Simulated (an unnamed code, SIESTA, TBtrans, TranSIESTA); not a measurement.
# Green-function transport: Re chain with one bond drawn out by 2.0 Å, part 3 of 4

Aim: how much does the transmission of Re chain with one bond drawn out by 2.0 Å hang on the level of theory? The current runs along the third cell vector; the first and last atoms are layers of the leads.

SIESTA 5.4.2, TranSIESTA 5.4.2, TBtrans 5.4.2 and the unnamed code; PBE, numerical atomic orbitals (DZP), PseudoDojo norm-conserving files converted to PSML; other levels are named step by step (the session's first sound run).

So far, transmission at the Fermi level: step 4 (T(E) at 0 V, case PBE, DZP) 0.482; step 5 (unnamed code, PBE, case plane waves) 0.540. Also open channels of the lead: step 4 6.00.

## 6. Self-consistent junction, 0 V, case basis TZP, energy shift 0.002 Ry

This step: PBE, numerical atomic orbitals (TZP), PseudoDojo norm-conserving files converted to PSML; open system by non-equilibrium Green functions (TranSIESTA 5.4.2).

Changed here: basis TZP, energy shift 0.002 Ry. A smaller basis is cheaper as a rule and a larger one more complete; the conductance shows what that is worth. The electrode was run again at this level first.

Contents of DEV.fdf:

```
SystemLabel DEV
NumberOfAtoms 12
NumberOfSpecies 1
%block ChemicalSpeciesLabel
  1 75 Re
%endblock ChemicalSpeciesLabel
LatticeConstant 1.0 Ang
%block LatticeVectors
  9.000000 0.000000 0.000000
  0.000000 9.000000 0.000000
  0.000000 0.000000 29.000000
%endblock LatticeVectors
AtomicCoordinatesFormat Ang
%block AtomicCoordinatesAndAtomicSpecies
  4.500000 4.500000 1.125000 1
  4.500000 4.500000 3.375000 1
  4.500000 4.500000 5.625000 1
  4.500000 4.500000 7.875000 1
  4.500000 4.500000 10.125000 1
  4.500000 4.500000 12.375000 1
  4.500000 4.500000 16.625000 1
  4.500000 4.500000 18.875000 1
  4.500000 4.500000 21.125000 1
  4.500000 4.500000 23.375000 1
  4.500000 4.500000 25.625000 1
  4.500000 4.500000 27.875000 1
%endblock AtomicCoordinatesAndAtomicSpecies
XC.Functional GGA
XC.Authors PBE
PAO.BasisSize TZP
PAO.EnergyShift 0.002 Ry
PAO.SplitNorm 0.15
Mesh.Cutoff 300 Ry
ElectronicTemperature 300 K
Spin non-polarized
MaxSCFIterations 200
SCF.MustConverge true
SCF.DM.Tolerance 0.002
SCF.H.Tolerance 0.03 eV
TS.SCF.DM.Tolerance 0.0001
TS.SCF.H.Tolerance 2.205e-04 Ry
SCF.Mixer.Method Pulay
SCF.Mixer.Weight 0.1
SCF.Mixer.History 10
WriteMullikenPop 1
%block kgrid.MonkhorstPack
  1 0 0 0.0
  0 1 0 0.0
  0 0 6 0.0
%endblock kgrid.MonkhorstPack
%block TS.Elecs
  Left
  Right
%endblock TS.Elecs
%block TS.Elec.Left
  HS ELEC.TSHS
  DM-init bulk
  chemical-potential Left
  semi-inf-direction -A3
  electrode-position 1
  bulk true
  Eta 0.0001 eV
  Out-of-core true
  tbt.Out-of-core false
%endblock TS.Elec.Left
%block TS.Elec.Right
  HS ELEC.TSHS
  DM-init bulk
  chemical-potential Right
  semi-inf-direction +A3
  electrode-position end -1
  bulk true
  Eta 0.0001 eV
  Out-of-core true
  tbt.Out-of-core false
%endblock TS.Elec.Right
%block TS.ChemPots
  Left
  Right
%endblock TS.ChemPots
%block TS.ChemPot.Left
  mu V/2
  contour.eq
    begin
      C-Left
      T-Left
    end
%endblock TS.ChemPot.Left
%block TS.Contour.C-Left
  part circle
  from -110.0 eV + V/2 to -10 kT + V/2
  points 40
  method g-legendre
%endblock TS.Contour.C-Left
%block TS.Contour.T-Left
  part tail
  from prev to inf
  points 10
  method g-fermi
%endblock TS.Contour.T-Left
%block TS.ChemPot.Right
  mu -V/2
  contour.eq
    begin
      C-Right
      T-Right
    end
%endblock TS.ChemPot.Right
%block TS.Contour.C-Right
  part circle
  from -110.0 eV - V/2 to -10 kT - V/2
  points 40
  method g-legendre
%endblock TS.Contour.C-Right
%block TS.Contour.T-Right
  part tail
  from prev to inf
  points 10
  method g-fermi
%endblock TS.Contour.T-Right
TS.Elecs.Neglect.Principal true
TS.Contours.Eq.Pole 2.5 eV
%block TS.Contours.nEq
  neq
%endblock TS.Contours.nEq
%block TS.Contour.nEq.neq
  part line
  from -|V|/2 - 5 kT to |V|/2 + 5 kT
  delta 0.02 eV
  method mid-rule
%endblock TS.Contour.nEq.neq
SaveElectrostaticPotential true
DM.UseSaveDM true
SolutionMethod transiesta
TS.Voltage 0 eV
TS.SCF.dQ.Converge false
TS.Contours.nEq.Eta 0.005 eV
```

Command:

```bash
OMP_NUM_THREADS=1 mpirun -n 2 siesta DEV.fdf > long.scf0.out
```

The log of the run:

```text
[...]
initatomlists: Number of atoms, orbitals, and projectors:     12   300   384
siesta: k-grid: Number of k-points = 4
ts: Voltage                                         =    0.0000 Volts
Attempting to read DM, EDM from TSDE file... Failed...
Attempting to read DM from file... Failed...
InitMesh: MESH = 96 x 96 x 320 = 2949120
[...]
iscf     Eharris(eV)        E_KS(eV)     FreeEng(eV)     dDmax    Ef(eV) dHmax(eV)
[...]
ts-scf:   12   -34306.968583   -34306.948057   -34306.948057  0.001183 -4.825952  0.027838
[...]
ts-q:    58.732    58.618     1.324    58.618     1.324 -0.186E-02
ts-scf:   15   -34306.889711   -34306.890112   -34306.890112  0.000052 -4.825952  0.001763
[...]
SCF Convergence by DM+H criterion
max |DM_out - DM_in|         :     0.0000524051
max |H_out - H_in|      (eV) :     0.0017626467
     Q(TS) - Q(dev)          :    -0.0018613401
SCF cycle converged after 15 iterations
Total charge                  [Q]  :    179.99814
Excess charge                [dQ]  : -1.86134E-03
siesta:         Total =  -28269.213563
siesta:         Fermi =      -4.825952
dhscf: Vacuum level (max, mean) =    0.011185   -0.073752 eV
Job completed
```

The open region is not held to a fixed charge; it ends 0.0019 electron under neutrality, which is small. The largest force on an atom between the electrode layers and over 3 Å from them is 3.1 eV/Å, so this geometry lies far from its minimum at this level.

## 7. T(E) at 0 V, case basis TZP, energy shift 0.002 Ry

This step: PBE, numerical atomic orbitals (TZP), PseudoDojo norm-conserving files converted to PSML; open system by non-equilibrium Green functions (TBtrans 5.4.2).

Contents of TBT.fdf:

```
TS.Voltage 0 eV
%block TBT.k
  1 0 0 0.0
  0 1 0 0.0
  0 0 1 0.0
%endblock TBT.k
%block TBT.Contour.line
  from -2.0125 eV to 2.0125 eV
  delta 0.025 eV
  method mid-rule
%endblock TBT.Contour.line
TBT.T.Bulk true
TBT.DOS.Gf true
TBT.T.Eig 3
TBT.Elecs.Eta 0.0001 eV
TBT.DOS.A true
TBT.Current.Orb true
%include DEV.fdf
```

Command:

```bash
OMP_NUM_THREADS=1 mpirun -n 2 tbtrans TBT.fdf > long.tbt0.out
```

The log of the run:

```text
[set-up: chosen lines alone; mixer, timer, moment and ruler lines and repeats of a warning are left out throughout]
                           *  WELCOME TO TBtrans  *
reinit: Reading from file TBT.fdf
reinit: System Label: DEV
tbt: Number of transport k-points = 1
tbt: Electronic temperature (reference)             =  300.0000 K
tbt: No applied bias
tbt:           >> Electrodes <<
tbt: >> Left
tbt:   Chemical shift                               =    0.000000 eV
tbt:   Electronic temperature                       =  300.000000 K
[...]
tbt:   Chemical shift                               =    0.000000 eV
tbt:   Electronic temperature                       =  300.000000 K
tbt:   Electrode self-energy imaginary Eta          =  0.1000E-03 eV
ts:              >> TBtrans contour <<
 Left principal cell is perfect!
 Right principal cell is perfect!
Region (4): [A]-device
  [ 5 -- 8 ]
  [ 1 -- 4 ]
  [ 5 -- 7 ]
  [ 9 -- 12 ]
  [ 6 -- 8 ]
Region (3): [TRI] device region
tbt: Estimated file size of DEV.TBT.nc: 4.642 MB
[...]
Currents (ensure entire Fermi function window):
Left -> Right, V [V] / I [A]:  0.00000     V /  0.00000     A
Left -> Right, V [V] / P [W]:  0.00000     V /  0.00000     W
```

One spin. Table of transmission by energy, zero at the Fermi level:

energy (eV), transmission and a bar from the least value:
```
   -2.000      0.136 
   -1.800      0.171 ##
   -1.600      0.211 ###
   -1.400      0.254 #####
   -1.200      0.298 #######
   -1.000      0.342 #########
   -0.800      0.382 ###########
   -0.600      0.418 #############
   -0.400      0.451 ##############
   -0.200      0.482 ################
    0.000      0.512 #################
    0.200      0.541 ###################
    0.400      0.569 ####################
    0.600      0.598 #####################
    0.800      0.629 #######################
    1.000      0.662 ########################
    1.200      0.695 ##########################
    1.400      0.727 ###########################
    1.600      0.751 ############################
    1.800      0.751 ############################
    2.000      0.789 ##############################
```

The conductance is 0.512 G0, 6.2 % over that of the case PBE, DZP. The largest eigenchannels at the Fermi level pass 0.48, 0.012 and 0.012. By hand: Mott's formula S = −(π²k²T/3e) d ln T/dE has the factor 7.33 µV/K × eV at 300 K; T(−0.05 eV) = 0.5049 and T(+0.05 eV) = 0.5195 give a slope of 0.286 per eV and S ≈ -2.10 µV/K, against -2.10 from the full integral.

## 8. The junction at zero bias, case basis SZP

This step: PBE, numerical atomic orbitals (SZP), PseudoDojo norm-conserving files converted to PSML; open system by non-equilibrium Green functions (TranSIESTA 5.4.2).

Changed here: basis SZP. A smaller basis is cheaper as a rule and a larger one more complete; the conductance shows what that is worth. The electrode was run again at this level first.

DEV.fdf, as its differences from that of step 6:

```diff
@@ -29,4 +29,4 @@
 XC.Authors PBE
-PAO.BasisSize TZP
-PAO.EnergyShift 0.002 Ry
+PAO.BasisSize SZP
+PAO.EnergyShift 0.01 Ry
 PAO.SplitNorm 0.15
```

Command:

```bash
OMP_NUM_THREADS=1 mpirun -n 2 siesta DEV.fdf > szp.scf0.out
```

The log of the run:

```text
[...]
initatomlists: Number of atoms, orbitals, and projectors:     12   156   384
siesta: k-grid: Number of k-points = 4
ts: Voltage                                         =    0.0000 Volts
Attempting to read DM, EDM from TSDE file... Failed...
Attempting to read DM from file... Failed...
InitMesh: MESH = 96 x 96 x 320 = 2949120
[...]
iscf     Eharris(eV)        E_KS(eV)     FreeEng(eV)     dDmax    Ef(eV) dHmax(eV)
[...]
ts-scf:   13   -34367.507315   -34367.456491   -34367.456491  0.000443 -2.868897  0.001602
[...]
ts-q:    58.931    58.939     1.044    58.939     1.044 -0.417E-01
ts-scf:   16   -34367.454586   -34367.453746   -34367.453746  0.000014 -2.868897  0.000114
[...]
SCF Convergence by DM+H criterion
max |DM_out - DM_in|         :     0.0000141404
max |H_out - H_in|      (eV) :     0.0001142469
     Q(TS) - Q(dev)          :    -0.0417104594
SCF cycle converged after 16 iterations
Total charge                  [Q]  :    179.95829
Excess charge                [dQ]  : -4.17105E-02
siesta:         Total =  -28241.422909
siesta:         Fermi =      -2.868897
dhscf: Vacuum level (max, mean) =   -0.043948   -0.187427 eV
Job completed
```

The open region is not held to a fixed charge; it ends 0.042 electron under neutrality, which can shift levels. The largest force on an atom between the electrode layers and over 3 Å from them is 4.1 eV/Å, so this geometry lies far from its minimum at this level.

## 9. Transmission at zero bias, case basis SZP

This step: PBE, numerical atomic orbitals (SZP), PseudoDojo norm-conserving files converted to PSML; open system by non-equilibrium Green functions (TBtrans 5.4.2).

TBT.fdf is that of step 7.

Command:

```bash
OMP_NUM_THREADS=1 mpirun -n 2 tbtrans TBT.fdf > szp.tbt0.out
```

The log of the run:

```text
[set-up: chosen lines alone; mixer, timer, moment and ruler lines and repeats of a warning are left out throughout]
                           *  WELCOME TO TBtrans  *
reinit: Reading from file TBT.fdf
reinit: System Label: DEV
tbt: Number of transport k-points = 1
tbt: Electronic temperature (reference)             =  300.0000 K
tbt: No applied bias
tbt:           >> Electrodes <<
tbt: >> Left
tbt:   Chemical shift                               =    0.000000 eV
tbt:   Electronic temperature                       =  300.000000 K
[...]
tbt:   Chemical shift                               =    0.000000 eV
tbt:   Electronic temperature                       =  300.000000 K
tbt:   Electrode self-energy imaginary Eta          =  0.1000E-03 eV
ts:              >> TBtrans contour <<
 Left principal cell is perfect!
 Right principal cell is perfect!
Region (4): [A]-device
  [ 5 -- 8 ]
  [ 1 -- 4 ]
  [ 5 -- 6 ]
  [ 9 -- 12 ]
  [ 7 -- 8 ]
Region (3): [TRI] device region
tbt: Estimated file size of DEV.TBT.nc: 1.276 MB
[...]
Currents (ensure entire Fermi function window):
Left -> Right, V [V] / I [A]:  0.00000     V /  0.00000     A
Left -> Right, V [V] / P [W]:  0.00000     V /  0.00000     W
```

One spin. Table of transmission by energy, zero at the Fermi level:

```csv
energy (eV),transmission
-2.000,0.147
-1.900,0.182
-1.800,0.225
-1.700,0.268
-1.600,0.308
-1.500,0.345
-1.400,0.379
-1.300,0.410
-1.200,0.437
-1.100,0.461
-1.000,0.482
-0.900,0.502
-0.800,0.519
-0.700,0.535
-0.600,0.550
-0.500,0.564
-0.400,0.577
-0.300,0.590
-0.200,0.602
-0.100,0.614
0.000,0.626
0.100,0.638
0.200,0.650
0.300,0.662
0.400,0.675
0.500,0.687
0.600,0.699
0.700,0.711
0.800,0.723
0.900,0.735
1.000,0.747
1.100,0.759
1.200,0.770
1.300,0.781
1.400,0.792
1.500,0.802
1.600,0.810
1.700,0.818
1.800,0.822
1.900,0.823
2.000,0.816
```

The conductance is 0.626 G0, 30 % over that of the case PBE, DZP. At the Fermi level one eigenchannel carries it, with T = 0.62. By hand: Mott's formula S = −(π²k²T/3e) d ln T/dE has the factor 7.33 µV/K × eV at 300 K; T(−0.05 eV) = 0.6203 and T(+0.05 eV) = 0.6324 give a slope of 0.193 per eV and S ≈ -1.41 µV/K, against -1.41 from the full integral.

## 10. The junction at zero bias, case basis SZ

This step: PBE, numerical atomic orbitals (SZ), PseudoDojo norm-conserving files converted to PSML; open system by non-equilibrium Green functions (TranSIESTA 5.4.2).

Changed here: basis SZ. A smaller basis is cheaper as a rule and a larger one more complete; the conductance shows what that is worth. The electrode was run again at this level first.

DEV.fdf, as its differences from that of step 8:

```diff
@@ -29,3 +29,3 @@
 XC.Authors PBE
-PAO.BasisSize SZP
+PAO.BasisSize SZ
 PAO.EnergyShift 0.01 Ry
```

Command:

```bash
OMP_NUM_THREADS=1 mpirun -n 2 siesta DEV.fdf > sz.scf0.out
```

The log of the run:

```text
[...]
initatomlists: Number of atoms, orbitals, and projectors:     12   120   384
siesta: k-grid: Number of k-points = 4
ts: Voltage                                         =    0.0000 Volts
Attempting to read DM, EDM from TSDE file... Failed...
Attempting to read DM from file... Failed...
InitMesh: MESH = 96 x 96 x 320 = 2949120
[...]
iscf     Eharris(eV)        E_KS(eV)     FreeEng(eV)     dDmax    Ef(eV) dHmax(eV)
[...]
ts-scf:   13   -34550.826424   -34550.818256   -34550.818256  0.001808 -0.485029  0.011827
[...]
ts-q:    59.327    59.312     0.628    59.312     0.628 -0.104E+00
ts-scf:   16   -34550.817567   -34550.817633   -34550.817633  0.000018 -0.485029  0.000016
[...]
SCF Convergence by DM+H criterion
max |DM_out - DM_in|         :     0.0000181499
max |H_out - H_in|      (eV) :     0.0000158920
     Q(TS) - Q(dev)          :    -0.1040169588
SCF cycle converged after 16 iterations
Total charge                  [Q]  :    179.89598
Excess charge                [dQ]  : -1.04017E-01
siesta:         Total =  -28215.515459
siesta:         Fermi =      -0.485029
dhscf: Vacuum level (max, mean) =   -0.079101   -0.237277 eV
Job completed
```

The open region is not held to a fixed charge; it ends 0.10 electron under neutrality, which is much: levels can be shifted. The largest force on an atom between the electrode layers and over 3 Å from them is 4.4 eV/Å, so this geometry lies far from its minimum at this level.

## 11. T(E) at 0 V, case basis SZ

This step: PBE, numerical atomic orbitals (SZ), PseudoDojo norm-conserving files converted to PSML; open system by non-equilibrium Green functions (TBtrans 5.4.2).

TBT.fdf is that of step 9.

Command:

```bash
OMP_NUM_THREADS=1 mpirun -n 2 tbtrans TBT.fdf > sz.tbt0.out
```

The log of the run:

```text
[set-up: chosen lines alone; mixer, timer, moment and ruler lines and repeats of a warning are left out throughout]
                           *  WELCOME TO TBtrans  *
reinit: Reading from file TBT.fdf
reinit: System Label: DEV
tbt: Number of transport k-points = 1
tbt: Electronic temperature (reference)             =  300.0000 K
tbt: No applied bias
tbt:           >> Electrodes <<
tbt: >> Left
tbt:   Chemical shift                               =    0.000000 eV
tbt:   Electronic temperature                       =  300.000000 K
[...]
tbt:   Electronic temperature                       =  300.000000 K
tbt:   Electrode self-energy imaginary Eta          =  0.1000E-03 eV
ts:              >> TBtrans contour <<
 Left principal cell is perfect!
 Right principal cell is perfect!
Region (4): [A]-device
  [ 5 -- 8 ]
  [ 1 -- 4 ]
  [ 5 -- 6 ]
  [ 9 -- 12 ]
  [ 7 -- 8 ]
Region (3): [TRI] device region
tbt: Estimated file size of DEV.TBT.nc: 733.168 kB
[...]
Currents (ensure entire Fermi function window):
Left -> Right, V [V] / I [A]:  0.00000     V /  0.00000     A
Left -> Right, V [V] / P [W]:  0.00000     V /  0.00000     W
```

One spin. Table of transmission by energy, zero at the Fermi level:

```csv
energy (eV),transmission
-2.000,0.103
-1.900,0.108
-1.800,0.113
-1.700,0.118
-1.600,0.123
-1.500,0.128
-1.400,0.131
-1.300,0.135
-1.200,0.137
-1.100,0.139
-1.000,0.140
-0.900,0.140
-0.800,0.140
-0.700,0.139
-0.600,0.138
-0.500,0.136
-0.400,0.134
-0.300,0.132
-0.200,0.130
-0.100,0.127
0.000,0.125
0.100,0.123
0.200,0.121
0.300,0.119
0.400,0.117
0.500,0.115
0.600,0.114
0.700,0.112
0.800,0.111
0.900,0.110
1.000,0.108
1.100,0.107
1.200,0.106
1.300,0.104
1.400,0.103
1.500,0.101
1.600,0.0993
1.700,0.0973
1.800,0.0952
1.900,0.0938
2.000,0.0922
```

The conductance is 0.125 G0, 0.26 times that of the case PBE, DZP. The largest eigenchannels at the Fermi level pass 0.12, 0.0022 and 0.0022. The thermopower is positive, since T(E) falls through the Fermi level.

## 12. Self-consistent junction, 0 V, case basis TZP

This step: PBE, numerical atomic orbitals (TZP), PseudoDojo norm-conserving files converted to PSML; open system by non-equilibrium Green functions (TranSIESTA 5.4.2).

Changed here: basis TZP. A smaller basis is cheaper as a rule and a larger one more complete; the conductance shows what that is worth. The electrode was run again at this level first.

DEV.fdf, as its differences from that of step 10:

```diff
@@ -29,3 +29,3 @@
 XC.Authors PBE
-PAO.BasisSize SZ
+PAO.BasisSize TZP
 PAO.EnergyShift 0.01 Ry
```

Command:

```bash
OMP_NUM_THREADS=1 mpirun -n 2 siesta DEV.fdf > tzp.scf0.out
```

The log of the run:

```text
[...]
initatomlists: Number of atoms, orbitals, and projectors:     12   300   384
siesta: k-grid: Number of k-points = 4
ts: Voltage                                         =    0.0000 Volts
Attempting to read DM, EDM from TSDE file... Failed...
Attempting to read DM from file... Failed...
InitMesh: MESH = 96 x 96 x 320 = 2949120
[...]
iscf     Eharris(eV)        E_KS(eV)     FreeEng(eV)     dDmax    Ef(eV) dHmax(eV)
[...]
ts-scf:   10   -34301.318155   -34301.156410   -34301.156410  0.001956 -3.896986  0.011624
[...]
ts-q:    58.726    58.674     1.297    58.674     1.297 -0.641E-02
ts-scf:   13   -34301.055825   -34301.050446   -34301.050446  0.000061 -3.896986  0.001109
[...]
SCF Convergence by DM+H criterion
max |DM_out - DM_in|         :     0.0000609587
max |H_out - H_in|      (eV) :     0.0011088446
     Q(TS) - Q(dev)          :    -0.0064067752
SCF cycle converged after 13 iterations
Total charge                  [Q]  :    179.99359
Excess charge                [dQ]  : -6.40678E-03
siesta:         Total =  -28253.508162
siesta:         Fermi =      -3.896986
dhscf: Vacuum level (max, mean) =    0.028207   -0.065046 eV
Job completed
```

The open region is not held to a fixed charge; it ends 0.0064 electron under neutrality, which is small. The largest force on an atom between the electrode layers and over 3 Å from them is 3.7 eV/Å, so this geometry lies far from its minimum at this level.

[end of part 3 of 4]

[Logs are printed without paths, hosts, clocks, repeated set-up lines and the standing remarks that a program may print on its own settings, such as how far it seeks lower states.]

[Hosts, paths, dates, database ids (printed as entryN), source tags and the programs' standing remarks are cut or masked in the printed files.]

[The hand estimate by Mott's formula is printed only where it lies within 25 % of the full integral.]
